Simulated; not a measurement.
# Fluorite-type ZrO2, displaced supercell (96 atoms): cost and accuracy of settings

One fixed geometry of fluorite-type ZrO2, displaced supercell (96 atoms) is solved on a ladder of settings. A setting counts as converged where the r.m.s. difference of forces stays under 1 % of the r.m.s. force.

Program: an electronic-structure code. Level of theory: Kohn-Sham DFT, PBE, PAW (set soft_2), plane waves. Results are calculated unless marked as measured.

### Step 1. Starting point

The cell holds 96 atoms: 32 Zr and 64 O. Cell: a = 10.140 Å, b = 10.140 Å, c = 10.140 Å, α = 90.0°, β = 90.0°, γ = 90.0°. It derives from ZrO2 (fluorite-type), repeated 2×2×2. Fluorite-type ZrO2 (a = 5.07 Å), 2 x 2 x 2 conventional cells; every coordinate displaced by a Gaussian of 0.09 Å.

Before any run, some limits are plain. Only the Γ point is sampled in the main run, in a cell whose shortest periodic width is 10 Å.

### Step 2. Plane-wave single point

This run is the reference for what follows, at a cutoff of 420 eV.

Input file input.yaml:

```yaml
crystal:
  lattice:
    - [10.14, 0.0, 0.0]
    - [0.0, 10.14, 0.0]
    - [0.0, 0.0, 10.14]
  atoms:
    - { symbol: Zr, position: [0.00108, 0.01155, 0.00548] }
    - { symbol: O, position: [0.13218, 0.12372, 0.11893] }
    - { symbol: O, position: [0.38007, 0.37397, 0.37561] }
    - { symbol: Zr, position: [0.98575, 0.24968, 0.24693] }
    - { symbol: O, position: [0.10918, 0.36963, 0.36991] }
    - { symbol: O, position: [0.39033, 0.11862, 0.12613] }
    - { symbol: Zr, position: [0.23213, 0.00631, 0.26489] }
    - { symbol: O, position: [0.37596, 0.12697, 0.36677] }
    - { symbol: O, position: [0.13065, 0.37559, 0.12799] }
    - { symbol: Zr, position: [0.25489, 0.24047, 0.00208] }
    - { symbol: O, position: [0.37568, 0.37839, 0.10582] }
    - { symbol: O, position: [0.12477, 0.12594, 0.36726] }
    - { symbol: Zr, position: [0.00264, 0.00345, 0.51128] }
    - { symbol: O, position: [0.10549, 0.1234, 0.61346] }
    - { symbol: O, position: [0.37949, 0.38257, 0.88356] }
    - { symbol: Zr, position: [0.9963, 0.24402, 0.74312] }
    - { symbol: O, position: [0.12995, 0.37939, 0.87818] }
    - { symbol: O, position: [0.39155, 0.12199, 0.63368] }
    - { symbol: Zr, position: [0.24683, 0.9998, 0.74948] }
    - { symbol: O, position: [0.38569, 0.1211, 0.88277] }
    - { symbol: O, position: [0.12494, 0.36319, 0.63623] }
    - { symbol: Zr, position: [0.22687, 0.23696, 0.50547] }
    - { symbol: O, position: [0.39022, 0.36124, 0.62527] }
    - { symbol: O, position: [0.12952, 0.11552, 0.89449] }
    - { symbol: Zr, position: [0.01002, 0.50803, 0.99398] }
    - { symbol: O, position: [0.13165, 0.62865, 0.12528] }
    - { symbol: O, position: [0.37273, 0.88096, 0.36968] }
    - { symbol: Zr, position: [0.00626, 0.76179, 0.25565] }
    - { symbol: O, position: [0.11191, 0.87917, 0.37384] }
    - { symbol: O, position: [0.37779, 0.62949, 0.11973] }
    - { symbol: Zr, position: [0.2521, 0.51121, 0.23987] }
    - { symbol: O, position: [0.36568, 0.6233, 0.37722] }
    - { symbol: O, position: [0.11851, 0.8832, 0.13574] }
    - { symbol: Zr, position: [0.247, 0.75434, 0.99835] }
    - { symbol: O, position: [0.36365, 0.86728, 0.1401] }
    - { symbol: O, position: [0.1234, 0.63489, 0.36157] }
    - { symbol: Zr, position: [0.0055, 0.49017, 0.50171] }
    - { symbol: O, position: [0.12539, 0.63503, 0.63378] }
    - { symbol: O, position: [0.37849, 0.87912, 0.86793] }
    - { symbol: Zr, position: [0.99865, 0.73601, 0.76109] }
    - { symbol: O, position: [0.11955, 0.8779, 0.89329] }
    - { symbol: O, position: [0.37701, 0.62251, 0.64142] }
    - { symbol: Zr, position: [0.24545, 0.49302, 0.73715] }
    - { symbol: O, position: [0.38423, 0.6352, 0.86666] }
    - { symbol: O, position: [0.12845, 0.86905, 0.6176] }
    - { symbol: Zr, position: [0.24631, 0.76831, 0.50589] }
    - { symbol: O, position: [0.36792, 0.87375, 0.63092] }
    - { symbol: O, position: [0.10589, 0.6167, 0.8789] }
    - { symbol: Zr, position: [0.50657, 0.99583, 0.99751] }
    - { symbol: O, position: [0.63573, 0.11638, 0.13591] }
    - { symbol: O, position: [0.8739, 0.37521, 0.37468] }
    - { symbol: Zr, position: [0.50417, 0.24927, 0.25109] }
    - { symbol: O, position: [0.61997, 0.36346, 0.37164] }
    - { symbol: O, position: [0.8618, 0.11517, 0.09741] }
    - { symbol: Zr, position: [0.74817, 0.99595, 0.23869] }
    - { symbol: O, position: [0.87954, 0.12362, 0.38655] }
    - { symbol: O, position: [0.61511, 0.37097, 0.12009] }
    - { symbol: Zr, position: [0.73872, 0.26717, 0.99807] }
    - { symbol: O, position: [0.88515, 0.37128, 0.12989] }
    - { symbol: O, position: [0.63016, 0.10894, 0.39174] }
    - { symbol: Zr, position: [0.50298, 0.9843, 0.51737] }
    - { symbol: O, position: [0.62689, 0.12502, 0.61897] }
    - { symbol: O, position: [0.89272, 0.37453, 0.87438] }
    - { symbol: Zr, position: [0.50157, 0.24309, 0.74802] }
    - { symbol: O, position: [0.61406, 0.38704, 0.87368] }
    - { symbol: O, position: [0.88502, 0.12146, 0.61592] }
    - { symbol: Zr, position: [0.75683, 0.0046, 0.74762] }
    - { symbol: O, position: [0.86534, 0.12655, 0.87348] }
    - { symbol: O, position: [0.63314, 0.38167, 0.63813] }
    - { symbol: Zr, position: [0.74761, 0.25244, 0.51679] }
    - { symbol: O, position: [0.85812, 0.3789, 0.63162] }
    - { symbol: O, position: [0.62718, 0.10944, 0.86618] }
    - { symbol: Zr, position: [0.48488, 0.49072, 0.00215] }
    - { symbol: O, position: [0.61751, 0.64255, 0.14843] }
    - { symbol: O, position: [0.86645, 0.8757, 0.38836] }
    - { symbol: Zr, position: [0.50357, 0.75798, 0.24647] }
    - { symbol: O, position: [0.61349, 0.87054, 0.38167] }
    - { symbol: O, position: [0.88581, 0.6231, 0.14349] }
    [... 12 atom lines left out ...]
    - { symbol: Zr, position: [0.75284, 0.51639, 0.74308] }
    - { symbol: O, position: [0.86311, 0.64255, 0.88025] }
    - { symbol: O, position: [0.62905, 0.87845, 0.62334] }
    - { symbol: Zr, position: [0.75429, 0.7335, 0.51243] }
    - { symbol: O, position: [0.87744, 0.86482, 0.61443] }
    - { symbol: O, position: [0.61146, 0.6274, 0.86638] }
kpoints:
  mp_grid: { grid: [1, 1, 1] }
hamiltonian:
  xc: pbe
scf:
  occupations: { method: fixed }
output:
  forces: true
  stress: true
  populations: true
  dos:
    method: { smearing: { sigma: 0.15 } }
    de: 0.1
    projected: { site_lists: { O: [O], Zr: [Zr] } }
  eigenvalues: true
  bader: true
  write_density: true
  write_potential: true
  volumetric_format: npy
```

Launch:

```bash
$ dft run input.yaml --threads 4 --pin off --max-ram 8192MiB --backend cpu --events-out ev --progress --plain --runs-dir out
```

Numbers of over 12 decimals in the logs are rounded to 6 here.

What it wrote:

```text
Engine: dft, aarch64-unknown-linux-gnu
Pseudopotentials: kind: paw
Pseudopotential: Zr, paw, valence charge 12, recommended cutoff 420 eV (normal), Zr.paw
Pseudopotential: O, paw, valence charge 6, recommended cutoff 420 eV (normal), O.paw
[... 5 lines on functional and potentials left out ...]
Crystal: 96 atoms, lattice volume = 1042.591 Å³
Basis set: ecut = 420 eV, 20341 PW (Γ), exchange–correlation on 144×144×144 points (8 copies of the dense FFT grid, shifted against one another)
Bands: 480, of which v1, the nominal top of the filled ones, is band 384 counted from 1 (383 counted from 0)
Symmetry: 1 space group operations
Space group: P1 (ITA 1), of the structure as read, at distance tolerance 1.0e-4 Å
k-points: 1
[... 5 lines on functional and potentials left out ...]
Initial density: superposition of atomic densities (neutral atoms: chi_scale 0, normalization atom), corrected by the library's trained network
Initial wavefunctions: pseudopotential atomic-orbital guess
Functional: x = pbe(κ = 0.804, μ = 0.219515), c = pbe(β = 0.066725)
SCF iter   1: F=—  HF=-170340.615768 eV  |F-HF|=—  |Δ(HF+E_count)|=         —  Δρ=6.06e-3  dr2=5.07e-1  ethr=1.77e-3  ⟨swp⟩=5.0  Hψ=1568  notcnv=0  defer=92
preconditioner: auto → Resta (q_TF=auto, 2.593 Å⁻¹)  ε∞=4.4  [insulator: Δε(μ)=2.227 eV  Ē_g=16.629 eV  n_scr=304 (ndim 8)  ℏωp=30.5 eV  f_vac=0.021  ε∞_Penn≈4.4]
SCF iter   2: F=—  HF=-170340.520858 eV  |F-HF|=—  |Δ(HF+E_count)|=   9.49e-2  Δρ=2.66e-3  dr2=4.42e-2  ethr=6.60e-5  ⟨swp⟩=2.0  Hψ=758  notcnv=0  defer=94
SCF iter   3: F=—  HF=-170340.516968 eV  |F-HF|=—  |Δ(HF+E_count)|=   3.89e-3  Δρ=1.13e-3  dr2=1.14e-2  ethr=5.75e-6  ⟨swp⟩=2.0  Hψ=611  notcnv=0  defer=94
SCF iter   4: F=—  HF=-170340.518354 eV  |F-HF|=—  |Δ(HF+E_count)|=   1.39e-3  Δρ=5.35e-4  dr2=2.60e-3  ethr=1.49e-6  ⟨swp⟩=2.0  Hψ=585  notcnv=0  defer=94
SCF iter   5: F=—  HF=-170340.518406 eV  |F-HF|=—  |Δ(HF+E_count)|=   5.17e-5  Δρ=1.39e-4  dr2=2.10e-4  ethr=3.38e-7  ⟨swp⟩=2.0  Hψ=643  notcnv=0  defer=94
SCF iter   6: F=—  HF=-170340.518428 eV  |F-HF|=—  |Δ(HF+E_count)|=   2.21e-5  Δρ=4.28e-5  dr2=2.02e-5  ethr=2.73e-8  ⟨swp⟩=2.0  Hψ=644  notcnv=0  defer=92
SCF iter   7: F=—  HF=-170340.521096 eV  |F-HF|=—  |Δ(HF+E_count)|=   2.67e-3  Δρ=3.09e-5  dr2=8.85e-6  ethr=2.63e-9  ⟨swp⟩=2.0  Hψ=739  notcnv=0  defer=92
SCF iter   8: F=—  HF=-170340.521097 eV  |F-HF|=—  |Δ(HF+E_count)|=   5.95e-7  Δρ=7.27e-6  dr2=4.38e-7  ethr=1.15e-9  ⟨swp⟩=2.0  Hψ=644  notcnv=0  defer=92
SCF iter   9: F=—  HF=-170340.521097 eV  |F-HF|=—  |Δ(HF+E_count)|=   6.26e-7  Δρ=3.98e-6  dr2=1.45e-7  ethr=1.30e-11  ⟨swp⟩=18.0  Hψ=3841  notcnv=0
SCF iter  10: F=-170340.521097 eV  HF=-170340.521097 eV  |F-HF|=9.60e-10  |Δ(HF+E_count)|=   8.41e-9  Δρ=1.48e-6  dr2=1.96e-8  ethr=1.30e-11  ⟨swp⟩=8.0  Hψ=2820  notcnv=0
SCF 1 converged in 10 iterations: F = -170340.521097 eV  dr2 = 1.96e-8
  greatest PAW one-centre occupation: 0.995 electrons in one spin orbital (limit 2), on the Zr atom at site 75 (counted from 0), in its partial waves of l = 0
SCF converged after 10 iterations
Free energy (F): -170340.521097 eV
Harris-Foulkes:  -170340.521097 eV  (|F-HF|=9.60e-10)
Internal energy: -170340.521097 eV  (E = F + TS)
E sigma→0 (E₀):  -170340.521097 eV
Fermi energy:    13.162658 eV
--- Per-component energies (eV) ---
  E_band       = -1798.720828
  E_kinetic    = 22121.119524
  E_local      = -37041.719352  (includes V_loc(G=0)·N_el)
  E_nonlocal   = 5491.426364
  E_hartree    = 12363.927808
  E_xc         = -10008.163742
  E_vxc        = -12285.301148  (∫ρ·V_xc dr)
  E_paw        = -104615.461417  (= ΣΔE_a)
  E_vpaw       = -4812.255783  (= ΣTr[D̂ρ^β])
  E_aug_tail   = 0.159947  (compensation charges beyond the density's cutoff)
  E_ewald      = -58651.810229
  E_smearing   = -0.000000  (= −TS)
  E_closure    = 0.000000  (closes the sum)
  Σ components = -170340.521097   (vs F -170340.521097, Δ=0.00e0)
--- Forces (eV/Å), atoms counted from 1 ---
  atom   1  Zr    -0.59451134    -2.19987452    -0.03919475
  atom   2  O     -0.95867227     0.78249411     1.80534095
  atom   3  O     -1.39565642     0.40859531    -0.56748149
  atom   4  Zr     0.72108437    -0.13386806     0.44463562
  atom   5  O      1.21332160     0.30256828     2.39241410
  atom   6  O     -1.08969089     0.94046662    -0.48568796
  atom   7  Zr     4.64460426    -1.76143632    -2.81090230
  atom   8  O     -1.40982037     0.27653675     1.82236250
  atom   9  O     -0.46906708    -0.07331404    -0.19457080
  atom  10  Zr     0.89245050     1.21632495     0.82928545
  atom  11  O     -1.48225831    -1.71196223     4.00877578
  atom  12  O     -1.07273276     1.06428759     2.21866335
  atom  13  Zr    -4.06225376    -4.57399890    -4.64315202
  atom  14  O      4.21263383     0.87085102     3.10345753
[...]
atom  95  O      0.69617932     1.11387154     2.36199274
  atom  96  O      2.62323692     0.61387063     0.25324294
  max |Σ_I F_I| component: 4.87e-5 eV/Å
--- Stress (GPa, compression-positive) ---
       14.388882       0.734179      -1.294280
        0.734179      14.683634       0.705525
       -1.294280       0.705525      14.711925
  P = ⅓ Tr σ = 14.5948 GPa (145.948 kbar)
--- Band table (eV) ---
  k-point 0: bands = ["-36.6142", "-36.5849", "-36.5614", "-36.4745", [... 464 levels ...], "18.6840", "18.7466", "18.8073", "18.8202", "18.8327", "18.8925", "18.9028", "18.9379", "19.0200", "19.0454", "19.0667", "19.0975"]
--- Löwdin populations: 96 sites ---
  site symbol       q [e]
     0     Zr     10.5810
     1      O      6.6654
     2      O      6.7239
[...]
95      O      6.7010
  spilling = 0.004450 (of n_electrons = 768.000000)
--- Bader charges: 96 sites ---
  site symbol  charge [e]  shift [e]
     0     Zr      2.6310     0.0007
     1      O     -1.3092     0.0001
     2      O     -1.3187     0.0003
[...]
95      O     -1.3008     0.0003
  estimated error of the sums over rays = 5.5e-4 e
```

Run time: 3.2 min. Hardware: 4 threads of Arm Neoverse V2, shared host; peak memory 1.6 GiB; 13 min of CPU time.

Read from the output:

| Item | Value |
| --- | --- |
| free energy | -170340.5211 eV |
| free energy per atom | -1774.3804 eV/atom |
| SCF cycles | 10 |
| pressure | 14.59 GPa |
| r.m.s. force component | 1.954 eV/Å |
| longest force | 7.68 eV/Å |
| Fermi energy | 13.16 eV |
| gap (highest filled to lowest empty level) | 1.955 eV |
| spilling of the projection | 0.00445 |

The r.m.s. force component of 2.0 eV/Å and the pressure of 15 GPa set the scale for the differences below.

### Step 3. K-mesh 2×2×2

Large cells are often run on few k-points; this run checks whether the reference had enough.

input.yaml, the sections that differ from step 2:

```yaml
kpoints:
  mp_grid: { grid: [2, 2, 2] }
output:
  forces: true
  stress: true
  populations: intrinsic
  dos:
    method: { smearing: { sigma: 0.15 } }
    de: 0.1
    projected: { site_lists: { O: [O], Zr: [Zr] } }
  eigenvalues: true
# crystal, hamiltonian, scf: as in step 2
```

What it wrote:

```text
[...]
Crystal: 96 atoms, lattice volume = 1042.591 Å³
Basis set: ecut = 420 eV, 20341 PW (Γ), exchange–correlation on 144×144×144 points (8 copies of the dense FFT grid, shifted against one another)
Bands: 480, of which v1, the nominal top of the filled ones, is band 384 counted from 1 (383 counted from 0)
Symmetry: 1 space group operations
[...]
k-points: 8
[...]
SCF iter   1: F=—  HF=-170342.523003 eV  |F-HF|=—  |Δ(HF+E_count)|=         —  Δρ=4.35e-3  dr2=2.65e-1  ethr=1.77e-3  ⟨swp⟩=4.5  Hψ=12471  notcnv=0  defer=722
[...]
SCF iter   8: F=—  HF=-170342.483701 eV  |F-HF|=—  |Δ(HF+E_count)|=   3.13e-7  Δρ=7.28e-6  dr2=4.31e-7  ethr=4.93e-10  ⟨swp⟩=2.0  Hψ=5155  notcnv=0  defer=728
SCF iter   9: F=-170342.483702 eV  HF=-170342.483702 eV  |F-HF|=1.74e-8  |Δ(HF+E_count)|=   3.22e-7  Δρ=1.95e-6  dr2=4.36e-8  ethr=1.30e-11  ⟨swp⟩=13.8  Hψ=18782  notcnv=0
SCF 1 converged in 9 iterations: F = -170342.483702 eV  dr2 = 4.36e-8
[...]
SCF converged after 9 iterations
Free energy (F): -170342.483702 eV
[...]
Internal energy: -170342.483702 eV  (E = F + TS)
E sigma→0 (E₀):  -170342.483702 eV
Fermi energy:    13.106271 eV
[...]
Σ components = -170342.483702   (vs F -170342.483702, Δ=0.00e0)
--- Forces (eV/Å), atoms counted from 1 ---
  atom   1  Zr    -0.58003586    -2.24857655    -0.16147739
  atom   2  O     -0.99264230     0.79980735     1.85723437
  atom   3  O     -1.42028356     0.37834410    -0.57267154
  atom   4  Zr     0.82044000    -0.19848238     0.44556844
[...]
atom  96  O      2.57553044     0.63059099     0.32994597
  max |Σ_I F_I| component: 2.87e-5 eV/Å
--- Stress (GPa, compression-positive) ---
       13.959865       0.736008      -1.323368
        0.736008      14.281376       0.736163
       -1.323368       0.736163      14.208417
  P = ⅓ Tr σ = 14.1499 GPa (141.499 kbar)
--- Band table (eV; the first three rows and the last of 8) ---
[...]
--- intrinsic populations: 96 sites ---
  site symbol       q [e]
     0     Zr     10.6039
     1      O      6.7060
     2      O      6.7645
[...]
95      O      6.7432
  spilling = -0.000000 (of n_electrons = 768.000000)
```

The job ended after 3.2 min (4 threads; peak memory 5.9 GiB; 13 min of CPU time).

The program notes that it cut back its work space to fit the memory limit.

Forces differ from the reference by 52 meV/Å r.m.s., 2.7 % of their size, over a tolerance of 1 %; the energy by -20 meV/atom, the pressure by -0.44 GPa and the gap by +0.064 eV. This is the tighter run, so the reference isn't converged in this setting (nor is this run shown to be).

### Step 4. Support functions medium

The cell is solved in localised support functions. Besides, the program derives a nominal cutoff of 464 eV for this run, against the reference's 420.

This step: Kohn-Sham DFT, PBE, PAW (set soft_2), localised support functions (medium).

input.yaml, the sections that differ from step 3:

```yaml
kpoints:
  mp_grid: { grid: [1, 1, 1] }
scf:
  occupations: { method: fixed }
  eigensolver: { kind: { support_functions: { accuracy: medium } } }
  max_iter: 150
output:
  forces: true
  stress: true
  populations: true
  dos:
    method: { smearing: { sigma: 0.15 } }
    de: 0.1
    projected: { site_lists: { O: [O], Zr: [Zr] } }
  eigenvalues: true
# crystal, hamiltonian: as in step 3
```

What it wrote:

```text
Warning: scf.eigensolver.kind.support_functions: disabling space-group detection — the functions' gradient is summed over unrotated k-points, so no spatial operation reduces the k-mesh or symmetrises the density; time reversal is kept, so that k and −k are solved as one point where they differ and the mesh holds both, and exact exchange and, on two spinor components, a DFT+U term hold to it where the run has them: [...]
Warning: basis.ecutwfc = 464 eV, auto-derived: no grid that the accuracy of the support functions lays serves the files at the lower one that their records recommend; a deck with other species or settings can derive another value
settings of this run that can trade accuracy for cost: scf.eigensolver.kind.support_functions [...]
[...]
Crystal: 96 atoms, lattice volume = 1042.591 Å³
Basis set: ecut = 464 eV, 23703 PW (Γ), exchange–correlation on 150×150×150 points (8 copies of the dense FFT grid, shifted against one another)
Bands: 461, of which v1, the nominal top of the filled ones, is band 384 counted from 1 (383 counted from 0)
Symmetry: 1 space group operations
k-points: 1
[...]
SCF iter   1: F=—  HF=-170286.984984 eV  |F-HF|=—  |Δ(HF+E_count)|=         —  Δρ=9.50e-2  dr2=8.49e1  ethr=1.00e-1
[...]
SCF iter  11: F=—  HF=-170340.967713 eV  |F-HF|=—  |Δ(HF+E_count)|=   4.94e-3  Δρ=1.83e-5  dr2=3.08e-6  ethr=1.17e-8  κ⁻¹=4.1e-6(r=7)
SCF iter  12: F=-170340.971501 eV  HF=-170340.971501 eV  |F-HF|=6.25e-8  |Δ(HF+E_count)|=   3.79e-3  Δρ=8.71e-6  dr2=8.98e-7  ethr=4.01e-10
SCF 1 converged in 12 iterations: F = -170341.011934 eV  dr2 = 8.98e-7
[...]
output.dos: on the support functions the solved levels are converged up to 3.946 eV from the Fermi level, so that the curves end at 3.073 eV, below the run's highest bands: a larger scf.n_extra_bands or scf.max_iter (beside forces or a stress its default or more) can extend them
SCF converged after 12 iterations
Stability not checked: this state was not tested for a lower state beside it, because the mixer in use, unlike msr1, does not test its closes by its own steps (another_mixer; see scf.mixing.algorithm and scf.lower_state_search)
Free energy (F): -170341.011934 eV
[...]
Internal energy: -170341.011934 eV  (E = F + TS)
E sigma→0 (E₀):  -170341.011934 eV
Fermi energy:    13.163000 eV
[...]
Σ components = -170341.011934   (vs F -170341.011934, Δ=0.00e0)
--- Forces (eV/Å), atoms counted from 1 ---
  atom   1  Zr    -0.59211599    -2.19668294    -0.03655802
  atom   2  O     -0.95747919     0.78247628     1.80367559
  atom   3  O     -1.39592102     0.40889151    -0.56702378
  atom   4  Zr     0.71625935    -0.12952159     0.44661460
[...]
atom  96  O      2.62359661     0.61661822     0.25108276
  max |Σ_I F_I| component: 3.48e-3 eV/Å
--- Stress (GPa, compression-positive) ---
       14.390253       0.733127      -1.291923
        0.733127      14.681098       0.703975
       -1.291923       0.703974      14.711072
  P = ⅓ Tr σ = 14.5941 GPa (145.941 kbar)
--- Band table (eV) ---
[...]
--- Löwdin populations: 96 sites ---
  site symbol       q [e]
     0     Zr     10.5813
     1      O      6.6649
     2      O      6.7234
[...]
95      O      6.7005
  spilling = 0.004471 (of n_electrons = 768.000000)
[...]
```

It took 2.4 min on 4 threads; peak memory 3.7 GiB; 9.5 min of CPU time.

The program notes that the band table was not solved further than the SCF left it and it switched symmetry off.

Keys that differ from the reference: support_functions.accuracy = "medium" and scf.max_iter = 150.

Forces differ from the reference by 2.2 meV/Å r.m.s., 0.11 % of their size, well within a tolerance of 1 %; the energy by -5.1 meV/atom. The two runs also began from different starting densities, which bears on cycles and time.

(Part 1 of 3 ends here.)

[Logs are printed without paths, hosts, clocks, repeated set-up lines and the standing remarks that a program may print on its own settings, such as how far it seeks lower states.]

[Hosts, paths, dates, database ids (printed as entryN), source tags and the programs' standing remarks are cut or masked in the printed files.]
